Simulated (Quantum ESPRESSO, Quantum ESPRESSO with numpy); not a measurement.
# MgCdS2 (invented, alpha-NaFeO2 type): band edges, effective masses and transport, part 6 of 6

How do electrons and holes move in MgCdS2 (invented, alpha-NaFeO2 type)? Find the band edges, their curvature and the transport coefficients against doping.

Quantum ESPRESSO 7.5; DFT PBEsol, scalar-relativistic, plane waves, GBRV ultrasoft pseudopotentials.

So far. Step 4 (Ground state): At this level the gap is 1.46 eV on the k-mesh of the self-consistent run, which can miss the band edges. Step 6 (Bands along a path): The path shows an indirect gap of 1.32 eV (valence top at T, conduction bottom at F). The least direct gap is 1.49 eV. The relaxed cell has a = 3.752, c = 18.342 Å (conventional setting).

## 8. Curvature at the band edges

Central differences along 13 directions give the curvature at each extremum. Two step lengths are used, which the caption names.

Contents of bands.in:

```
 &control
  verbosity = 'high'
    calculation='bands',
    prefix='x',
    outdir='./tmp',
    pseudo_dir='./pseudo',
 /
 &system
  nbnd = 27
    ibrav=0,
    nat=4,
    ntyp=3,
    ecutwfc=45.0,
    ecutrho=270.0,
    occupations='fixed',
 /
 &electrons
  diago_full_acc = .true.
  diago_thr_init = 1.0d-9
    conv_thr=1.0d-12,
    mixing_beta=0.7,
    electron_maxstep=100,
 /
ATOMIC_SPECIES
 Mg     24.3050  Mg.upf
 Cd    112.4140  Cd.upf
 S      32.0600  S.upf
CELL_PARAMETERS angstrom
     1.876186251    1.083216637    6.113877733
    -1.876186251    1.083216637    6.113877733
     0.000000000   -2.166433274    6.113877733
ATOMIC_POSITIONS crystal
 Mg     0.000000000   0.000000000   0.000000000
 Cd     0.500000000   0.500000000   0.500000000
 S      0.253775025   0.253775025   0.253775025
 S      0.746224975   0.746224975   0.746224975
K_POINTS crystal
 212
   0.000000000 -0.500000000 -0.500000000 1
   0.011944173 -0.511944173 -0.500000000 1
   0.006895971 -0.493104029 -0.513791943 1
   0.038922155 -0.461077845 -0.461077845 1
   0.013321994 -0.503569617 -0.509752376 1
   0.003569617 -0.513321994 -0.490247624 1
   0.035967925 -0.480923686 -0.472477881 1
  -0.019076314 -0.535967925 -0.527522119 1
      [... 204 more points cut here ...]
```

On the command line:

```bash
$ OMP_NUM_THREADS=1 mpirun -n 4 pw.x -nk 4 -in bands.in > bands.out
```

What it wrote:

```text
[banner, memory and clock lines left out]
Program PWSCF v.7.5

     Atomic positions and unit cell read from directory:
     ./tmp/x.save/

     Message from routine setup:
     using ibrav=0 with symmetry is DISCOURAGED, use correct ibrav instead

     G-vector sticks info

     bravais-lattice index     =            0
     lattice parameter (alat)  =      12.2575  a.u.
     unit-cell volume          =     503.1018 (a.u.)^3
     number of atoms/cell      =            4
     number of atomic types    =            3
     number of electrons       =        34.00
     number of Kohn-Sham states=           27
     kinetic-energy cutoff     =      45.0000  Ry
     charge density cutoff     =     270.0000  Ry
     Exchange-correlation= SLA  PW   PSX  PSC
                           (   1   4  10   8   0   0   0)

     celldm(1)=  12.257454  celldm(2)=   0.000000  celldm(3)=   0.000000
     celldm(4)=   0.000000  celldm(5)=   0.000000  celldm(6)=   0.000000

     crystal axes: (cart. coord. in units of alat)
               a(1) = (   0.289251   0.166999   0.942574 )
               a(2) = (  -0.289251   0.166999   0.942574 )
               a(3) = (   0.000000  -0.333998   0.942574 )

     reciprocal axes: (cart. coord. in units 2 pi/alat)
               b(1) = (  1.728604  0.998010  0.353642 )
               b(2) = ( -1.728604  0.998010  0.353642 )
               b(3) = (  0.000000 -1.996020  0.353642 )

     PseudoPot. # 1 for Mg read from file:
     ./pseudo/Mg.upf
     Pseudo is Ultrasoft, Zval = 10.0
     Using radial grid of  821 points,  7 beta functions with:
                l(1) =   0
                l(2) =   0
                l(3) =   0
                l(4) =   1
                l(5) =   1
                l(6) =   2
                l(7) =   2
     Q(r) pseudized with  8 coefficients,  rinner =    1.200   1.200   1.200
                                                       1.200   1.200

     PseudoPot. # 2 for Cd read from file:
     ./pseudo/Cd.upf
     Pseudo is Ultrasoft + core correction, Zval = 12.0
     Using radial grid of  889 points,  6 beta functions with:
                l(1) =   0
                l(2) =   0
                l(3) =   1
                l(4) =   1
                l(5) =   2
                l(6) =   2
     Q(r) pseudized with  6 coefficients,  rinner =    1.000   1.000   1.000
                                                       1.000   1.000

     PseudoPot. # 3 for S  read from file:
     ./pseudo/S.upf
     Pseudo is Ultrasoft + core correction, Zval =  6.0
     Using radial grid of  907 points,  6 beta functions with:
                l(1) =   0
                l(2) =   0
                l(3) =   1
                l(4) =   1
                l(5) =   2
                l(6) =   2
     Q(r) pseudized with  8 coefficients,  rinner =    1.300   1.300   1.300
                                                       1.300   1.300

     atomic species   valence    mass     pseudopotential
     Mg               10.00    24.30500     Mg( 1.00)
     Cd               12.00   112.41400     Cd( 1.00)
     S                 6.00    32.06000     S ( 1.00)

     12 Sym. Ops., with inversion, found

   Cartesian axes

     site n.     atom                  positions (alat units)
         1        Mg     tau(   1) = (   0.0000000   0.0000000   0.0000000  )
         2        Cd     tau(   2) = (   0.0000000   0.0000000   1.4138607  )
         3        S      tau(   3) = (   0.0000000  -0.0000000   0.7176050  )
         4        S      tau(   4) = (  -0.0000000  -0.0000000   2.1101163  )

   Crystallographic axes

     site n.     atom                  positions (cryst. coord.)
         1        Mg     tau(   1) = (  0.0000000  0.0000000  0.0000000  )
         2        Cd     tau(   2) = (  0.5000000  0.5000000  0.5000000  )
         3        S      tau(   3) = (  0.2537750  0.2537750  0.2537750  )
         4        S      tau(   4) = (  0.7462250  0.7462250  0.7462250  )

     number of k points=   212
                       cart. coord. in units 2pi/alat
        k(    1) = (   0.8643019   0.4990049  -0.3536416), wk =   0.0094340
        k(    2) = (   0.9055954   0.4990049  -0.3536416), wk =   0.0094340
        k(    3) = (   0.8643019   0.5402984  -0.3536416), wk =   0.0094340
        k(    4) = (   0.8643019   0.4990049  -0.3123482), wk =   0.0094340
        k(    5) = (   0.8935008   0.5282038  -0.3536416), wk =   0.0094340
        k(    6) = (   0.8935008   0.4698060  -0.3536416), wk =   0.0094340
        [...]

                       cryst. coord.
        k(    1) = (  -0.0000000  -0.5000000  -0.5000000), wk =   0.0094340
        k(    2) = (   0.0119442  -0.5119442  -0.5000000), wk =   0.0094340
        k(    3) = (   0.0068960  -0.4931040  -0.5137919), wk =   0.0094340
        k(    4) = (   0.0389222  -0.4610778  -0.4610778), wk =   0.0094340
        k(    5) = (   0.0133220  -0.5035696  -0.5097524), wk =   0.0094340
        k(    6) = (   0.0035696  -0.5133220  -0.4902476), wk =   0.0094340
        [...]

     Dense  grid:    37681 G-vectors     FFT dimensions: (  72,  72,  72)

     Smooth grid:    20449 G-vectors     FFT dimensions: (  54,  54,  54)

     Dynamical RAM for                 wfc:       1.06 MB

     Dynamical RAM for     wfc (w. buffer):       1.06 MB

     Dynamical RAM for           str. fact:       1.72 MB

     Dynamical RAM for           local pot:       0.00 MB

     Dynamical RAM for          nlocal pot:       2.86 MB

     Dynamical RAM for                qrad:       5.28 MB

     Dynamical RAM for          rho,v,vnew:      10.27 MB

     Dynamical RAM for           G-vectors:       2.31 MB

     Dynamical RAM for          h,s,v(r/c):       0.13 MB

     Dynamical RAM for          <psi|beta>:       0.03 MB

     Dynamical RAM for                 psi:       2.11 MB

     Dynamical RAM for                hpsi:       2.11 MB

     Dynamical RAM for                spsi:       2.11 MB

     Dynamical RAM for      wfcinit/wfcrot:       2.13 MB

     Dynamical RAM for           addusdens:      30.18 MB

     The potential is recalculated from file :
     ./tmp/x.save/charge-density

     negative rho (up, down):  2.171E-02 0.000E+00
     Starting wfcs are   22 randomized atomic wfcs +    5 random wfcs

     Band Structure Calculation
     Davidson diagonalization with overlap

     Computing kpt #:     1  of    53 on this pool

     Computing kpt #:     2  of    53 on this pool

     Computing kpt #:     3  of    53 on this pool

     Computing kpt #:     4  of    53 on this pool

     Computing kpt #:     5  of    53 on this pool

     Computing kpt #:     6  of    53 on this pool

     Computing kpt #:     7  of    53 on this pool

     Computing kpt #:     8  of    53 on this pool

     Computing kpt #:     9  of    53 on this pool

     Computing kpt #:    10  of    53 on this pool

     Computing kpt #:    11  of    53 on this pool

     Computing kpt #:    12  of    53 on this pool

     Computing kpt #:    13  of    53 on this pool

     Computing kpt #:    14  of    53 on this pool

     Computing kpt #:    15  of    53 on this pool

     Computing kpt #:    16  of    53 on this pool

[...]
Computing kpt #:    46  of    53 on this pool

     Computing kpt #:    47  of    53 on this pool

     Computing kpt #:    48  of    53 on this pool

     Computing kpt #:    49  of    53 on this pool

     Computing kpt #:    50  of    53 on this pool

     Computing kpt #:    51  of    53 on this pool

     Computing kpt #:    52  of    53 on this pool

     Computing kpt #:    53  of    53 on this pool

     ethr =  1.00E-09,  avg # of iterations = 51.3

     End of band structure calculation

          k = 0.8643 0.4990-0.3536 (  2558 PWs)   bands (ev):

   -67.0854 -34.0479 -34.0445 -34.0415  -4.1252  -4.1138  -0.2107  -0.1241
     0.0570   0.2722   0.4383   2.5200   3.0520   5.4299   5.4595   7.1968
     7.2775   8.7708  11.2657  12.5047  13.7030  13.7201  16.1893  18.4174
    19.5139  19.6748  19.7927

          k = 0.9056 0.4990-0.3536 (  2566 PWs)   bands (ev):

   -67.0854 -34.0479 -34.0445 -34.0415  -4.1329  -4.1112  -0.2090  -0.1237
     0.0571   0.2709   0.4333   2.5271   3.0636   5.4271   5.4559   7.1909
     7.2715   8.7900  11.2776  12.5156  13.6962  13.7319  16.1953  18.3904
    19.4804  19.6196  19.7529

          k = 0.8643 0.5403-0.3536 (  2566 PWs)   bands (ev):

   -67.0854 -34.0479 -34.0445 -34.0416  -4.1276  -4.1118  -0.2089  -0.1234
     0.0573   0.2709   0.4354   2.5246   3.0597   5.4125   5.4616   7.1771
     7.2710   8.7933  11.2881  12.5192  13.6777  13.7345  16.2117  18.3928
    19.4759  19.5869  19.7794

          k = 0.8643 0.4990-0.3123 (  2569 PWs)   bands (ev):

   -67.0854 -34.0479 -34.0445 -34.0415  -4.1411  -4.0979  -0.2102  -0.1243
     0.0561   0.2722   0.4364   2.5245   3.0610   5.4347   5.4425   7.1882
     7.2549   8.7935  11.2916  12.5117  13.6930  13.7195  16.2145  18.3942
    19.4651  19.6924  19.7097

     [... levels at further points cut ...]
          k =-0.2416 0.4534-0.0477 (  2569 PWs)   bands (ev):

   -67.0855 -34.0481 -34.0425 -34.0412  -4.8971  -4.0342  -0.1589  -0.0800
    -0.0113   0.1391   0.1492   3.0685   4.7356   4.9016   6.0973   6.3063
     7.3913  11.3709  12.5751  13.2415  14.5485  14.6789  15.2771  15.7580
    15.9581  16.7485  19.0033

     XML data file, pseudopotentials, collected wavefunctions
```

The job ended after 3.2 min (4 MPI ranks of Arm Neoverse V1, shared host; peak memory 0.11 GiB; 13 min of CPU time).

Numbers from this step:

```yaml
gap: 1.321 eV
least_direct_gap_at_the_extrema: 1.493 eV
```

Principal masses from central differences at 0.008 and 0.03 1/Å; none where several bands meet, where no mass tensor could be fitted or where the gap at the point is too small for a parabola; 0.04 and 0.08 1/Å away from Γ, extrapolated to zero step, since the plane-wave count jumps with k. Band extrema:

```tsv
band	point	k1	k2	k3	valleys in the zone	degeneracy	E - E_VBM (eV)	direct gap there (eV)	m1 (m_e)	m2 (m_e)	m3 (m_e)	DOS mass of one valley (m_e)	conductivity mass (m_e)	non-parabolicity (1/eV)
conduction	F	0	-0.5	0.5	3	1	1.321	1.493	0.218	0.251	0.489	0.299	0.283	-
conduction	Γ	0	0	0	1	1	2.172	2.507	0.161	0.175	0.175	0.17	0.17	-
valence	T	-0.5	-0.5	-0.5	1	2	0	4.072	-	-	-	-	-	-
valence	Γ-S_0 0.49	0	0.1674	-0.1674	6	1	-0.0172	3.967	0.281	1.29	3.22	1.05	0.646	-
```

Cartesian directions of the cell. Directional masses, by row:

```tsv
band	point	branch from the edge	offset from the edge (eV)	m along 100 (m_e)	m along 010 (m_e)	m along 001 (m_e)	m along 110 (m_e)	m along 101 (m_e)	m along 011 (m_e)	m along 111 (m_e)
conduction	F	1	0	0.316	0.27	0.267	0.338	0.413	0.319	0.469
conduction	Γ	1	0	0.175	0.175	0.161	0.175	0.167	0.167	0.17
valence	T	1	0	7.01	7.09	2.27	7.04	3.45	2.92	4.84
valence	T	2	0	0.271	0.272	2.27	0.272	0.484	0.497	0.379
valence	Γ-S_0 0.49	1	0	0.804	1.07	0.405	0.736	1.9	1.07	3.02
```

Band alignment, in eV, zero at the valence-band maximum:

```tsv
	energy (eV)
conduction F	1.32
conduction Γ	2.17
valence T	0.00
valence T	0.00
valence Γ-S_0 0.49	-0.02
```

The refined gap is 1.321 eV, 141 meV under the value on the ground-state mesh, which misses an extremum.

## 9. Boltzmann transport at constant relaxation time

Boltzmann transport with one relaxation time: doping only moves the chemical potential, and τ drops out of the Seebeck and Hall coefficients.

This step: DFT PBEsol, scalar-relativistic, plane waves, GBRV ultrasoft pseudopotentials (Quantum ESPRESSO with numpy post-processing).

This step gave:

```yaml
hole_density_of_states_mass_at_300_k: 4.95 m_e, all valleys
electron_density_of_states_mass_at_300_k: 0.626 m_e, all valleys; rough where light
gap_used: 1.321 eV
```

Rigid bands, constant relaxation time; rows that the mesh does not resolve are left out; y agrees with x. Transport, by row, the first 40 of 48 rows:

```tsv
T (K)	doping (cm^-3, + holes)	mu - E_VBM (eV)	S x (uV/K)	S z (uV/K)	sigma/tau x (1/(Ω m s))	sigma/tau z (1/(Ω m s))	kappa_e/tau x (W/(m K s))	kappa_e/tau z (W/(m K s))	S² sigma/tau x (W/(m K² s))	S² sigma/tau z (W/(m K² s))	R_H, B along z (cm³/C)	Lorenz number (1e-8 V²/K²)	conductivity mass (m_e)	minority/majority carriers	mean S with tau ~ 1/DOS (uV/K)
300	-1.00e21	1.843	-19.6	-20.3	7.54e19	8.35e19	5.50e14	6.06e14	2.91e10	3.45e10	-0.00612	2.43	0.361	3.10e-32	-9.3
300	-3.00e20	1.567	-42.9	-43	2.56e19	2.81e19	1.81e14	1.99e14	4.72e10	5.21e10	-0.0204	2.35	0.32	4.30e-27	-25
300	-1.00e20	1.439	-83.8	-84	9.02e18	9.86e18	5.97e13	6.52e13	6.33e10	6.96e10	-0.0611	2.21	0.303	1.90e-24	-56.1
300	-3.00e19	1.364	-156.3	-156.4	2.78e18	3.04e18	1.67e13	1.83e13	6.79e10	7.43e10	-0.204	2.01	0.295	1.10e-22	-117.1
300	-1.00e19	1.322	-239.5	-239.6	9.36e17	1.02e18	5.36e12	5.85e12	5.37e10	5.86e10	-0.611	1.91	0.292	1.70e-21	-194.6
300	-3.00e18	1.286	-338.8	-339	2.82e17	3.07e17	1.58e12	1.72e12	3.24e10	3.53e10	-2.04	1.87	0.291	2.30e-20	-291.4
300	-1.00e18	1.256	-432.2	-432.4	9.41e16	1.03e17	5.23e11	5.71e11	1.76e10	1.92e10	-6.11	1.85	0.291	2.20e-19	-384
300	-1.00e17	1.196	-630	-630.2	9.42e15	1.03e16	5.22e10	5.69e10	3.74e9	4.08e9	-61.1	1.85	0.291	2.20e-17	-581.5
300	1.00e17	0.2049	925.9	930.6	2.48e15	3.40e15	1.38e10	1.98e10	2.13e9	2.94e9	74.3	1.89	1.01	2.30e-17	884.8
300	1.00e18	0.1453	727.5	732.1	2.48e16	3.40e16	1.38e11	1.98e11	1.31e10	1.82e10	7.43	1.89	1.01	2.30e-19	686.4
300	3.00e18	0.1168	632.8	637.5	7.45e16	1.02e17	4.13e11	5.96e11	2.98e10	4.15e10	2.48	1.89	1.01	2.50e-20	591.8
300	1.00e19	0.0855	529.1	533.7	2.49e17	3.41e17	1.38e12	1.99e12	6.97e10	9.72e10	0.74	1.89	1.01	2.20e-21	488.2
300	3.00e19	0.0564	434.4	439	7.52e17	1.03e18	4.17e12	6.02e12	1.42e11	1.99e11	0.245	1.89	1	2.40e-22	394
300	1.00e20	0.023	330.7	335.1	2.56e18	3.51e18	1.42e13	2.06e13	2.80e11	3.95e11	0.0714	1.89	0.98	2.00e-23	291.9
300	3.00e20	-0.0118	236.8	241.1	8.04e18	1.11e19	4.48e13	6.59e13	4.51e11	6.45e11	0.0223	1.91	0.933	1.70e-24	201.4
300	1.00e21	-0.0642	138.4	145.1	2.93e19	4.09e19	1.70e14	2.55e14	5.62e11	8.61e11	0.00583	1.99	0.85	6.80e-26	109.8
600	-1.00e21	1.838	-40	-40.6	7.50e19	8.30e19	1.06e15	1.18e15	1.20e11	1.37e11	-0.00611	2.36	0.363	2.90e-16	-19
600	-3.00e20	1.558	-82.7	-83	2.53e19	2.78e19	3.33e14	3.66e14	1.73e11	1.91e11	-0.0204	2.19	0.324	2.20e-13	-51.9
600	-1.00e20	1.42	-146.7	-147	8.83e18	9.67e18	1.07e14	1.17e14	1.90e11	2.09e11	-0.0612	2.02	0.309	9.50e-12	-107.4
600	-3.00e19	1.326	-236.5	-236.8	2.70e18	2.96e18	3.08e13	3.37e13	1.51e11	1.66e11	-0.204	1.9	0.303	2.00e-10	-191
600	-1.00e19	1.259	-326.7	-327.1	9.07e17	9.91e17	1.01e13	1.11e13	9.68e10	1.06e11	-0.612	1.86	0.301	2.10e-9	-278.8
600	-3.00e18	1.194	-428.9	-429.2	2.73e17	2.98e17	3.01e12	3.30e12	5.01e10	5.49e10	-2.04	1.84	0.301	2.50e-8	-380
600	-1.00e18	1.136	-523.1	-523.4	9.09e16	9.94e16	1.00e12	1.10e12	2.49e10	2.72e10	-6.12	1.84	0.301	2.30e-7	-474
600	-1.00e17	1.016	-721.3	-721.6	9.10e15	9.94e15	1.00e11	1.10e11	4.73e9	5.18e9	-61.2	1.84	0.301	2.30e-5	-672
600	1.00e17	0.4647	995.5	1004	2.78e15	4.02e15	2.80e10	4.14e10	2.75e9	4.05e9	58.4	1.7	0.883	2.30e-5	954.4
600	1.00e18	0.3457	797.3	805.6	2.78e16	4.02e16	2.71e11	4.04e11	1.76e10	2.61e10	5.84	1.65	0.883	2.30e-7	760.2
600	3.00e18	0.2888	702.6	710.9	8.32e16	1.21e17	8.13e11	1.21e12	4.11e10	6.10e10	1.95	1.65	0.883	2.60e-8	665.5
600	1.00e19	0.2264	598.9	607.2	2.78e17	4.02e17	2.71e12	4.05e12	9.96e10	1.48e11	0.584	1.65	0.883	2.30e-9	561.8
600	3.00e19	0.1692	504.2	512.5	8.33e17	1.21e18	8.15e12	1.22e13	2.12e11	3.18e11	0.194	1.65	0.882	2.60e-10	467.3
600	1.00e20	0.1054	400.6	408.9	2.79e18	4.05e18	2.73e13	4.08e13	4.47e11	6.77e11	0.0579	1.65	0.879	2.20e-11	364
600	3.00e20	0.0442	306.3	314.6	8.42e18	1.23e19	8.33e13	1.24e14	7.90e11	1.22e12	0.019	1.66	0.871	2.30e-12	270.7
600	1.00e21	-0.0331	204.7	212.8	2.84e19	4.21e19	2.90e14	4.29e14	1.19e12	1.91e12	0.00543	1.7	0.856	1.50e-13	171.9
900	-1.00e21	1.829	-59.7	-60.6	7.43e19	8.22e19	1.53e15	1.70e15	2.64e11	3.01e11	-0.00611	2.29	0.366	8.60e-11	-29.6
900	-3.00e20	1.542	-116.9	-117.4	2.48e19	2.73e19	4.63e14	5.11e14	3.39e11	3.76e11	-0.0204	2.08	0.33	1.20e-8	-77.8
900	-1.00e20	1.388	-191.8	-192.3	8.61e18	9.44e18	1.50e14	1.65e14	3.17e11	3.49e11	-0.0613	1.93	0.317	2.50e-7	-146.7
900	-3.00e19	1.269	-287.4	-287.8	2.62e18	2.87e18	4.39e13	4.83e13	2.17e11	2.38e11	-0.204	1.86	0.312	3.90e-6	-238.8
900	-1.00e19	1.176	-379.5	-380	8.79e17	9.62e17	1.46e13	1.60e13	1.27e11	1.39e11	-0.613	1.84	0.311	3.90e-5	-329.7
900	-3.00e18	1.08	-482.1	-482.5	2.64e17	2.89e17	4.46e12	4.96e12	6.14e10	6.74e10	-2.04	1.89	0.31	4.50e-4	-432.1
900	-1.00e18	0.9942	-574.1	-573.7	8.86e16	9.70e16	1.81e12	2.13e12	2.92e10	3.19e10	-6.09	2.33	0.31	0.004	-525.9
900	-1.00e17	0.836	-622.8	-579.5	1.24e16	1.39e16	2.74e12	3.95e12	4.81e9	4.68e9	-39.8	27	-	0.24	-694.7
```

Mean of the diagonal. Table of Seebeck coefficient by p-type doping:

```tsv
p-type doping (cm^-3)	300 K (μV/K)	600 K (μV/K)	900 K (μV/K)
1.0e17	928	998	240
1.0e18	729	800	817
3.0e18	634	705	743
1.0e19	531	602	641
3.0e19	436	507	547
1.0e20	332	403	443
3.0e20	238	309	349
1.0e21	141	207	246
```

Density of states against energy, zero at the valence-band maximum; read off at these points:

```tsv
energy (eV)	density of states (states/eV/cell)
-1.50	3.37
-1.48	3.59
-1.40	3.14
-1.30	3.25
-1.20	2.58
-1.10	2.91
-1.00	3.50
-0.98	3.59
-0.90	3.33
-0.80	3.44
-0.70	3.32
-0.60	3.18
-0.50	3.10
-0.40	3.01
-0.30	3.12
-0.22	3.41
-0.20	3.40
-0.10	1.74
0.00	0.235
0.10	0
0.20	0
0.30	0
0.40	0
0.50	0
0.60	0
0.70	0
0.80	0
0.90	0
1.00	0
1.10	0
1.20	0
1.30	0
1.40	0.0620
1.50	0.108
1.60	0.152
1.70	0.172
1.80	0.233
1.90	0.287
2.00	0.304
2.10	0.359
2.20	0.435
2.30	0.493
2.40	0.481
2.50	0.534
2.60	0.64
2.70	0.716
2.80	0.907
```

Settings: bands on 12×12×12 points, 1088 star functions (5 a point), sums on 81×81×81; no shift of the gap.

The thermal density-of-states mass of electrons, 0.63 mₑ, agrees with 0.62 mₑ from the curvature and the valley count.

## 10. Results

* gap: 1.321 eV, indirect
* valence-band maximum: T
* conduction-band minimum: F
* electron masses (mₑ): 0.218, 0.251, 0.489
* electron valleys: 3
* hole masses along [100], from the top branch down (mₑ): 7.01, 0.271
* hole masses along [001], from the top branch down (mₑ): 2.27, 2.27
* Seebeck coefficient at 300 K, n-type 1e19 cm⁻³ (x, y, z): -240, -240, -240 µV/K
* Seebeck coefficient at 300 K, p-type 1e19 cm⁻³ (x, y, z): 529, 529, 534 µV/K

In words: MgCdS2 (invented, alpha-NaFeO2 type) has an indirect gap of 1.32 eV at this level, from T to F, with conductivity masses of 0.28 mₑ (from the curvature) for electrons and 1.0 mₑ (thermal average) for holes. The conduction valley is anisotropic: its heaviest mass is 2.2 times its lightest. The valence top is 2-fold degenerate, so holes have several branches whose masses depend on direction. At 1e20 cm⁻³ and 300 K the power factor over τ is larger for holes, by a factor of 4.9; equal relaxation times are assumed, which favours heavy bands. At low doping and high temperature, carriers excited across this gap cut the Seebeck coefficient and raise the Lorenz number. Between 1e17 and 1e18 cm⁻³ the Seebeck coefficient of holes falls by 198 µV/K, the (k/e) ln 10 = 198 µV/K a decade of a non-degenerate gas. Semilocal functionals usually give gaps that are too small, and light masses that are too light along with them. Spin–orbit coupling is left out, which can shift and split bands of the heavier elements. The structure was built on a prototype and is not known to exist; its stability against other structures was not tested.

[Launcher and loader lines and one remark on files are left out of these logs.]

[Logs are printed without paths, hosts, clocks, repeated set-up lines and the standing remarks that a program may print on its own settings, such as how far it seeks lower states.]

[Hosts, paths, dates, database ids (printed as entryN), source tags and the programs' standing remarks are cut or masked in the printed files.]
